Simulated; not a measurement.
# Simulated STM of Rh(110)-(3x1)-Ag surface alloy, part 2 of 3

What would an STM show on Rh(110)-(3x1)-Ag surface alloy at several biases?

Plane-wave DFT, PBE, built-in PAW (the session's first sound run).

So far, work function, upper face (eV): step 2 (relaxation) 4.52.

### 3. Images and spectra

This step: plane-wave DFT, PBE, built-in PAW; Tersoff-Hamann images.

In the Tersoff-Hamann model the current follows the density of the states between the Fermi level and the bias, at the tip's place. That density is a faint tail, so the mesh is dense, empty bands are added and converged tightly, and narrow windows give the spectrum.

input.yaml

```yaml
crystal:
  lattice:
    - [3.8, 0.0, 0.0]
    - [0.0, 8.0610173055, 0.0]
    - [0.0, 0.0, 22.722011537]
  atoms:
    - { symbol: Rh, position: [0.0, 1.7e-09, 0.3740865982] }
    - { symbol: Rh, position: [0.0, 0.3333333317, 0.3740865982] }
    - { symbol: Rh, position: [0.0, 0.6666666667, 0.3740865982] }
    - { symbol: Rh, position: [0.5, 0.1666666667, 0.4332144127] }
    - { symbol: Rh, position: [0.5, 0.5000000017, 0.4332144127] }
    - { symbol: Rh, position: [0.5, 0.8333333317, 0.4332144127] }
    - { symbol: Rh, position: [0.0, -0.0010873548, 0.4911061529] }
    - { symbol: Rh, position: [0.0, 0.3344206882, 0.4911061529] }
    - { symbol: Rh, position: [0.0, 0.6666666667, 0.4912673437] }
    - { symbol: Rh, position: [0.5, 0.1666666667, 0.5551814103] }
    - { symbol: Rh, position: [0.5, 0.5004017734, 0.5524843835] }
    - { symbol: Rh, position: [0.5, 0.8329315599, 0.5524843835] }
    - { symbol: Rh, position: [0.0, 0.0060114447, 0.6065814904] }
    - { symbol: Rh, position: [0.0, 0.3273218886, 0.6065814904] }
    - { symbol: Ag, position: [0.0, 0.6666666667, 0.6227704152] }
kpoints:
  mp_grid: { grid: [16, 8, 1] }
hamiltonian:
  xc: pbe
scf:
  occupations: { method: fermi_dirac, width: 0.05 }
  convergence: { dr2_threshold: 1.0e-09 }
  n_extra_bands: 30
efield:
  axis: 3
  dipole_correction: true
  ramp_position: 0.97
  ramp_width: 0.06
output:
  band_densities:
    - { e_range: [-0.2, 0] }
    - { e_range: [-0.7, 0] }
    - { e_range: [-1.5, 0] }
    - { e_range: [0, 0.2] }
    - { e_range: [0, 0.7] }
    - { e_range: [0, 1.5] }
    - { e_range: [-2.0, -1.8] }
    - { e_range: [-1.8, -1.6] }
    - { e_range: [-1.6, -1.4] }
    - { e_range: [-1.4, -1.2] }
    - { e_range: [-1.2, -1.0] }
    - { e_range: [-1.0, -0.8] }
    - { e_range: [-0.8, -0.6] }
    - { e_range: [-0.6, -0.4] }
    - { e_range: [-0.4, -0.2] }
    - { e_range: [0.2, 0.4] }
    - { e_range: [0.4, 0.6] }
    - { e_range: [0.6, 0.8] }
    - { e_range: [0.8, 1.0] }
    - { e_range: [1.0, 1.2] }
    - { e_range: [1.2, 1.4] }
    - { e_range: [1.4, 1.6] }
    - { e_range: [1.6, 1.8] }
    - { e_range: [1.8, 2.0] }
  band_residual_tolerance: 0.0001
  dos: { projected: true, e_range: [-5, 4] }
  write_potential: true
  write_density: true
  volumetric_format: npy
```

The run is started by

```bash
> dft run input.yaml --threads 4 --pin off --max-ram 6144MiB --backend cpu --events-out ev --progress --plain --runs-dir out
```

Numbers of over 12 decimals in the logs are rounded to 6 here.

The program printed:

```text
[...]
Crystal: 15 atoms, lattice volume = 696.018 Å³
Basis set: ecut = 420 eV, 13669 PW (Γ)
Bands: 159, of which v1, the nominal top of the filled ones, is band 129 counted from 1 (128 counted from 0)
Symmetry: 4 space group operations
[...]
k-points: 45 of 128
[...]
SCF iter   1: F=—  HF=-97221.903119 eV  |F-HF|=—  |Δ(HF+E_count)|=         —  Δρ=9.23e-3  dr2=2.48e0  ethr=1.77e-3  p=0.018 e·Å  D=4.55e-3 V/Å  ΔV_dip=-0.10 eV  dr2_dipole=6.70e-1  V_vac-E_F(+/−)=4.34/4.44 eV  ⟨swp⟩=8.0  Hψ=30226  notcnv=0  defer=316
[...]
SCF iter  12: F=-97221.869338 eV  HF=-97221.869338 eV  |F-HF|=3.36e-9  |Δ(HF+E_count)|=   1.76e-8  Δρ=2.44e-7  dr2=8.25e-10  ethr=1.00e-12  p=-0.004 e·Å  D=-1.16e-3 V/Å  ΔV_dip=0.03 eV  dr2_dipole=1.19e-11  V_vac-E_F(+/−)=4.51/4.48 eV  ⟨swp⟩=19.2  Hψ=28312  notcnv=0
SCF 1 converged in 12 iterations: F = -97221.869338 eV  dr2 = 8.25e-10
[...]
NSCF: frozen V_eff on 2 k-points
efield: sawtooth ramp at fractional position 0.9700 (kept from the solve that this one continues, or follows in the run), width 0.0600; the density the first Hamiltonian is built on has a dipole p = -0.004 e·Å; the dipole correction subtracts the counter field D = -1.16e-3 V/Å, which shifts the + side's vacuum level by +0.03 eV against the − side's; the planar-averaged density in the ramp window peaks in size at 6.1e-6 e/Å³
WARN: The input density's exchange-correlation potential varies sharply where the density is thin. Do not read a vacuum level from v_tot or v_xc, or from such a field of the output density. On a cell that repeats whose density bears no net charge and no dipole along the vacuum's axis use v_es (v_loc + v_h of the components); under efield.dipole_correction with no amplitude use v_es + v_field, which holds any external [...]
SCF converged after 12 iterations
Free energy (F): -97221.869338 eV
[...]
Internal energy: -97221.628185 eV  (E = F + TS)
E sigma→0 (E₀):  -97221.748762 eV
Entropy (-TS):   -0.241153 eV (-16.077 meV/atom)
Fermi energy:    3.447058 eV
Dipole field:    D = -0.001162 V/Å  (p = -0.004471 e·Å, saw-weighted, corrected)
Work function:   Φ+ = 4.5088 eV   Φ− = 4.4824 eV
[...]
--- Band table (eV; the first three rows and the last of 45) ---
  k-point 0: bands = [... 125 lower, 3.3332, 3.3550, 3.4870, 3.5368, 3.6292, 3.6570, 3.6958, 3.7088, ... 26 higher]
  k-point 1: bands = [... 125 lower, 3.3428, 3.4165, 3.4229, 3.4924, 3.4925, 3.5793, 3.6888, 3.7572, ... 26 higher]
  k-point 2: bands = [... 125 lower, 3.2568, 3.3719, 3.4481, 3.4851, 3.5139, 3.6405, 3.6440, 3.8466, ... 26 higher]
  k-point 44: bands = [... 125 lower, 3.0568, 3.3513, 3.3628, 3.3857, 3.5349, 3.6226, 4.0007, 4.0297, ... 26 higher]
--- Band densities, each state counted as filled ---
  window                                       electrons  max residual (eV)  cut levels
  e_range: [-0.2, 0]                            6.093750             3.9e-6           0
  e_range: [-0.7, 0]                           18.218750             3.9e-6           0
  e_range: [-1.5, 0]                           37.671875             3.9e-6           0
  e_range: [0, 0.2]                             5.765625             3.3e-5           0
  e_range: [0, 0.7]                            19.046875             4.7e-5           0
  e_range: [0, 1.5]                            24.515625             5.0e-5           0
  e_range: [-2, -1.8]                           4.609375             2.0e-6           0
  e_range: [-1.8, -1.6]                         3.828125             2.0e-6           0
  e_range: [-1.6, -1.4]                         4.171875             2.2e-6           0
  e_range: [-1.4, -1.2]                         4.562500             2.1e-6           0
  e_range: [-1.2, -1]                           5.078125             2.0e-6           0
  e_range: [-1, -0.8]                           5.218750             1.9e-6           0
  e_range: [-0.8, -0.6]                         5.171875             1.9e-6           0
  e_range: [-0.6, -0.4]                         5.015625             2.0e-6           0
  e_range: [-0.4, -0.2]                         4.234375             1.8e-6           0
  e_range: [0.2, 0.4]                           5.250000             4.7e-5           0
  e_range: [0.4, 0.6]                           5.187500             4.7e-5           0
  e_range: [0.6, 0.8]                           4.234375             4.6e-5           0
  e_range: [0.8, 1]                             1.890625             5.0e-5           0
  e_range: [1, 1.2]                             1.062500             3.8e-5           0
  e_range: [1.2, 1.4]                           0.515625             3.1e-5           0
  e_range: [1.4, 1.6]                           1.015625             5.0e-5           0
  e_range: [1.6, 1.8]                           0.546875             3.1e-5           0
  e_range: [1.8, 2]                             1.140625             3.1e-5           0
```

Elapsed: 2.2 min, on 4 threads of Intel Xeon Platinum 8375C at 2.90GHz (Ice Lake), shared host; peak memory 4.4 GiB; 8.7 min of CPU time.

Numbers from this step:

- energy at zero smearing: -97221.7488 eV
- work function, upper face: 4.509 eV
- work function, lower face: 4.482 eV
- dipole along the normal: -0.004471 e·Å
- decay constant at -0.2 V: 1.183 Å⁻¹
- decay constant at -0.7 V: 1.186 Å⁻¹
- decay constant at -1.5 V: 1.220 Å⁻¹
- decay constant at +0.2 V: 1.193 Å⁻¹
- decay constant at +0.7 V: 1.055 Å⁻¹
- decay constant at +1.5 V: 1.051 Å⁻¹
- step between the vacuum levels: 0.02641 eV

Tip height over the top atom over a1 and a2. Constant current at the density 3.864e-06 e/Å^3, sample bias +0.7 V.

Ten even steps from '0' (4.94 Å) to '9' (5.05 Å):
```
887776554332222223345567778
888776654433222233445667788
888877655443333334455677888
998887665443333334456678889
999887765544333344556778899
999988766554444445566788999
999988776555444455567788999
999998776655444455667789999
999998876655544555667889999
999998776655444455667789999
999988776555444455567788999
999988766554444445566788999
999887765544333344556778899
998887665443333334456678889
888877655443333334455677888
888776654433222233445667788
887776554332222223345567778
777765544322111122344556777
776665443221111112234456667
666555432211000011223455566
665554332110000001123345556
555544332100000000123344555
555544332100000000123344555
665554332110000001123345556
666555432211000011223455566
776665443221111112234456667
777765544322111122344556777
```
Columns: a1 from 0 to 0.963; rows upwards: a2 from 0 to 0.963.

Tip height over the top atom over a1 and a2. Constant current at the density 1.176e-04 e/Å^3, sample bias -0.7 V.

Ten even steps from '0' (2.73 Å) to '9' (3.21 Å):
```
777666554433222233445566677
777766554433222233445566777
777766554433222233445566777
877776654433222233445667777
888777655433222233455677788
988887765443322334456778888
999988766543333334566788999
999988776544333344567788999
999998776554333345567789999
999988776544333344567788999
999988766543333334566788999
988887765443322334456778888
888777655433222233455677788
877776654433222233445667777
777766554433222233445566777
777766554433222233445566777
777666554433222233445566677
776665544332222223344556667
666665544322211222344556666
666655443221111112234455666
666554433211000011233445566
665554432210000001223445556
665554432210000001223445556
666554433211000011233445566
666655443221111112234455666
666665544322211222344556666
776665544332222223344556667
```
Columns: a1 from 0 to 0.963; rows upwards: a2 from 0 to 0.963.

Tip height over the top atom over a1 and a2. Constant current at the density 1.028e-06 e/Å^3, sample bias -0.7 V.

Ten even steps from '_' (4.90 Å) to '@' (5.09 Å):
```
****++++++++====------::::::::::::------====++++++++**
**********++++====--------::::--------====++++********
######******++++======------------======++++******####
%%########****++++++======----======++++++****########
%%%%%%%%######**++++++============++++++**######%%%%%%
@@@@%%%%%%%%####**++++++========++++++**####%%%%%%%%@@
@@@@@@@@%%%%####****++++++++++++++++****####%%%%@@@@@@
@@@@@@@@@@%%%%####****++++++++++++****####%%%%@@@@@@@@
@@@@@@@@@@%%%%####****++++++++++++****####%%%%@@@@@@@@
@@@@@@@@@@%%%%####****++++++++++++****####%%%%@@@@@@@@
@@@@@@@@%%%%####****++++++++++++++++****####%%%%@@@@@@
@@@@%%%%%%%%####**++++++========++++++**####%%%%%%%%@@
%%%%%%%%######**++++++============++++++**######%%%%%%
%%########****++++++======----======++++++****########
######******++++======------------======++++******####
**********++++====--------::::--------====++++********
****++++++++====------::::::::::::------====++++++++**
++++++++======----::::::........::::::----======++++++
++==========----::::................::::----==========
========------::::......________......::::------======
======------::::....________________....::::------====
====--------::::....________________....::::--------==
====--------::::....________________....::::--------==
======------::::....________________....::::------====
========------::::......________......::::------======
++==========----::::................::::----==========
++++++++======----::::::........::::::----======++++++
```
Columns: a1 from 0 to 0.963; rows upwards: a2 from 0 to 0.963.

Tip height over the top atom over a1 and a2. Constant current at the density 1.571e-06 e/Å^3, sample bias -1.5 V.

Ten even steps from '_' (4.89 Å) to '@' (5.11 Å):
```
++++++========------::::::::::::::::------========++++
++++++++++++======--------------------======++++++++++
**********++++++========--------========++++++********
##########******++++================++++******########
%%%%%%%%######****++++++++++++++++++++****######%%%%%%
@@@@%%%%%%%%######****++++++++++++****######%%%%%%%%@@
@@@@@@@@%%%%%%######****************######%%%%%%@@@@@@
@@@@@@@@@@%%%%%%######************######%%%%%%@@@@@@@@
@@@@@@@@@@@@%%%%######************######%%%%@@@@@@@@@@
@@@@@@@@@@%%%%%%######************######%%%%%%@@@@@@@@
@@@@@@@@%%%%%%######****************######%%%%%%@@@@@@
@@@@%%%%%%%%######****++++++++++++****######%%%%%%%%@@
%%%%%%%%######****++++++++++++++++++++****######%%%%%%
##########******++++================++++******########
**********++++++========--------========++++++********
++++++++++++======--------------------======++++++++++
++++++========------::::::::::::::::------========++++
==========------::::::............::::::------========
------------::::::....................::::::----------
--------::::::::......____________......::::::::------
------::::::::......________________......::::::::----
----::::::::......____________________......::::::::--
----::::::::......____________________......::::::::--
------::::::::......________________......::::::::----
--------::::::::......____________......::::::::------
------------::::::....................::::::----------
==========------::::::............::::::------========
```
Columns: a1 from 0 to 0.963; rows upwards: a2 from 0 to 0.963.

Density over a1 and a2. Constant height 5 Å over the top atom, sample bias -0.7 V.

Values in units of 1e-6 e/Å³, 12 rows by 16 columns, each cell a mean:
```
1.1 1.1 1.1 1.0 1.0 1.0 0.9 0.9 0.9 0.9 1.0 1.0 1.0 1.0 1.1 1.1
1.2 1.2 1.1 1.1 1.1 1.0 1.0 1.0 1.0 1.0 1.0 1.0 1.1 1.1 1.1 1.2
1.3 1.2 1.2 1.2 1.1 1.1 1.0 1.0 1.0 1.0 1.1 1.1 1.1 1.2 1.2 1.2
1.3 1.3 1.3 1.2 1.2 1.1 1.1 1.0 1.0 1.0 1.1 1.1 1.2 1.2 1.3 1.3
1.3 1.3 1.2 1.2 1.1 1.1 1.1 1.0 1.0 1.0 1.1 1.1 1.2 1.2 1.3 1.3
1.2 1.2 1.2 1.1 1.1 1.1 1.0 1.0 1.0 1.0 1.0 1.1 1.1 1.2 1.2 1.2
1.1 1.1 1.1 1.1 1.0 1.0 1.0 0.9 0.9 1.0 1.0 1.0 1.0 1.1 1.1 1.1
1.1 1.1 1.0 1.0 1.0 0.9 0.9 0.9 0.9 0.9 0.9 1.0 1.0 1.0 1.0 1.1
1.0 1.0 1.0 1.0 0.9 0.9 0.9 0.8 0.8 0.9 0.9 0.9 0.9 1.0 1.0 1.0
1.0 1.0 1.0 0.9 0.9 0.9 0.8 0.8 0.8 0.8 0.8 0.9 0.9 0.9 1.0 1.0
1.0 1.0 1.0 0.9 0.9 0.9 0.8 0.8 0.8 0.8 0.9 0.9 0.9 0.9 1.0 1.0
1.0 1.0 1.0 1.0 0.9 0.9 0.9 0.9 0.9 0.9 0.9 0.9 1.0 1.0 1.0 1.0
```
Columns: a1 from 0 to 0.963; rows upwards: a2 from 0 to 0.963.

The local density of states 4 A over the top atom by energy, zero at the Fermi level; values in e/(Å³ eV):

| energy (eV) | mean over the cell | over Ag (atom 15) | over Rh (atom 13) |
| --- | --- | --- | --- |
| -1.90 | 5.1e-6 | 1.1e-5 | 2.8e-6 |
| -1.70 | 2.6e-6 | 2.4e-6 | 2.9e-6 |
| -1.50 | 3.8e-6 | 4.5e-6 | 4.1e-6 |
| -1.30 | 5.6e-6 | 1.1e-5 | 4.0e-6 |
| -1.10 | 1.1e-5 | 1.9e-5 | 9.2e-6 |
| -0.90 | 1.1e-5 | 1.4e-5 | 1.1e-5 |
| -0.70 | 1.8e-5 | 2.5e-5 | 1.8e-5 |
| -0.50 | 2.2e-5 | 3.3e-5 | 2.3e-5 |
| -0.30 | 8.4e-6 | 1.3e-5 | 1.0e-5 |
| -0.10 | 1.3e-5 | 1.7e-5 | 1.4e-5 |
| 0.10 | 1.0e-5 | 1.0e-5 | 1.3e-5 |
| 0.30 | 6.7e-5 | 8.7e-5 | 7.0e-5 |
| 0.50 | 6.2e-5 | 6.7e-5 | 7.3e-5 |
| 0.70 | 5.0e-5 | 5.4e-5 | 5.9e-5 |
| 0.90 | 3.7e-5 | 4.1e-5 | 4.1e-5 |
| 1.10 | 4.4e-5 | 5.9e-5 | 4.7e-5 |
| 1.30 | 1.4e-5 | 1.9e-5 | 1.4e-5 |
| 1.50 | 4.8e-5 | 6.5e-5 | 4.9e-5 |
| 1.70 | 1.2e-5 | 1.7e-5 | 1.2e-5 |
| 1.90 | 6.1e-5 | 1.1e-4 | 5.3e-5 |

States from -1.5 to 0 eV. Table of planar mean of the window's density by height over the top atom:

| height over the top atom (Å) | planar mean of the window's density (e/Å³) |
| --- | --- |
| 1.50 | 0.00704 |
| 1.75 | 0.00395 |
| 2.00 | 0.00220 |
| 2.25 | 0.00122 |
| 2.50 | 6.8e-4 |
| 2.75 | 3.7e-4 |
| 3.00 | 2.1e-4 |
| 3.25 | 1.1e-4 |
| 3.50 | 6.2e-5 |
| 3.75 | 3.4e-5 |
| 4.00 | 1.8e-5 |
| 4.25 | 9.9e-6 |
| 4.50 | 5.4e-6 |
| 4.75 | 2.9e-6 |
| 5.00 | 1.6e-6 |
| 5.25 | 8.5e-7 |
| 5.50 | 4.6e-7 |
| 5.75 | 2.5e-7 |
| 6.00 | 1.3e-7 |
| 6.25 | 7.3e-8 |
| 6.50 | 4.0e-8 |
| 6.75 | 2.1e-8 |
| 7.00 | 1.2e-8 |

Projected DOS per atom over height of the atomic layer and energy from the Fermi level. Layers: Rh3 Rh3 Rh3 Rh3 AgRh2 from below.

Values in states/eV, 22 rows by 5 columns, each cell a mean:
```
0.18 0.18 0.16 0.19 0.16
0.23 0.22 0.23 0.21 0.22
0.26 0.25 0.19 0.24 0.24
0.31 0.34 0.19 0.34 0.30
0.23 0.22 0.20 0.24 0.23
0.26 0.23 0.21 0.22 0.24
0.26 0.21 0.25 0.25 0.25
0.61 0.67 0.67 0.75 0.57
2.01 1.90 2.09 1.54 1.28
2.35 1.87 1.59 1.94 1.61
2.06 1.60 1.12 1.73 1.35
2.14 1.45 1.37 1.85 1.70
2.10 1.40 1.39 1.56 1.54
2.31 0.89 1.24 1.07 1.35
2.14 1.41 1.36 1.70 1.72
2.30 1.70 1.80 1.78 1.63
1.84 1.61 1.63 1.60 1.63
1.44 1.60 1.38 1.48 2.12
1.75 2.18 1.27 1.65 2.41
0.81 1.25 0.91 1.14 2.74
0.86 1.69 1.62 1.63 2.11
0.56 1.52 2.17 1.54 1.43
```
Columns: height of the atomic layer (Å) from 8.5 to 13.9; rows upwards: energy from the Fermi level (eV) from -4.97 to 3.92.

Band density in the cb plane at fractional x = 0.000, with atoms of Rh and Ag within 0.2 Å of it.

Values in Å⁻³, 12 rows by 16 columns, each cell a mean:
```
0.00 0.01 0.10 0.07 0.02 0.08 0.01 0.06 0.06 0.01 0.00 0.00 0.00 0.00 0.00 0.00
0.00 0.01 0.01 0.01 0.00 0.01 0.00 0.01 0.01 0.00 0.00 0.00 0.00 0.00 0.00 0.00
0.00 0.01 0.03 0.02 0.01 0.02 0.01 0.00 0.01 0.00 0.00 0.00 0.00 0.00 0.00 0.00
0.00 0.03 0.18 0.12 0.05 0.14 0.04 0.00 0.03 0.00 0.00 0.00 0.00 0.00 0.00 0.00
0.00 0.02 0.12 0.08 0.03 0.10 0.03 0.00 0.02 0.00 0.00 0.00 0.00 0.00 0.00 0.00
0.00 0.01 0.01 0.01 0.00 0.01 0.00 0.00 0.00 0.00 0.00 0.00 0.00 0.00 0.00 0.00
0.00 0.01 0.03 0.02 0.01 0.02 0.00 0.02 0.02 0.00 0.00 0.00 0.00 0.00 0.00 0.00
0.00 0.01 0.14 0.08 0.02 0.10 0.01 0.08 0.08 0.01 0.00 0.00 0.00 0.00 0.00 0.00
0.00 0.01 0.11 0.06 0.02 0.08 0.01 0.07 0.08 0.01 0.00 0.00 0.00 0.00 0.00 0.00
0.00 0.00 0.01 0.01 0.00 0.01 0.00 0.01 0.01 0.00 0.00 0.00 0.00 0.00 0.00 0.00
0.00 0.01 0.03 0.02 0.01 0.02 0.00 0.02 0.03 0.00 0.00 0.00 0.00 0.00 0.00 0.00
0.00 0.01 0.15 0.08 0.02 0.10 0.01 0.10 0.10 0.01 0.00 0.00 0.00 0.00 0.00 0.00
```
Columns run along c (16.0 Å, from fractional 0.26 to 0.97 of the cell), rows up along b (8.1 Å). Atoms in or near the plane, at fractional coordinates: Rh at (0.37, 0.00), Rh at (0.37, 0.33), Rh at (0.37, 0.67), Rh at (0.49, 0.00), Rh at (0.49, 0.33), Rh at (0.49, 0.67), Rh at (0.61, 0.01), Rh at (0.61, 0.33), Ag at (0.62, 0.67).

[end of part 2 of 3]

[Logs are printed without paths, hosts, clocks, repeated set-up lines and the standing remarks that a program may print on its own settings, such as how far it seeks lower states.]

[Hosts, paths, dates, database ids (printed as entryN), source tags and the programs' standing remarks are cut or masked in the printed files.]
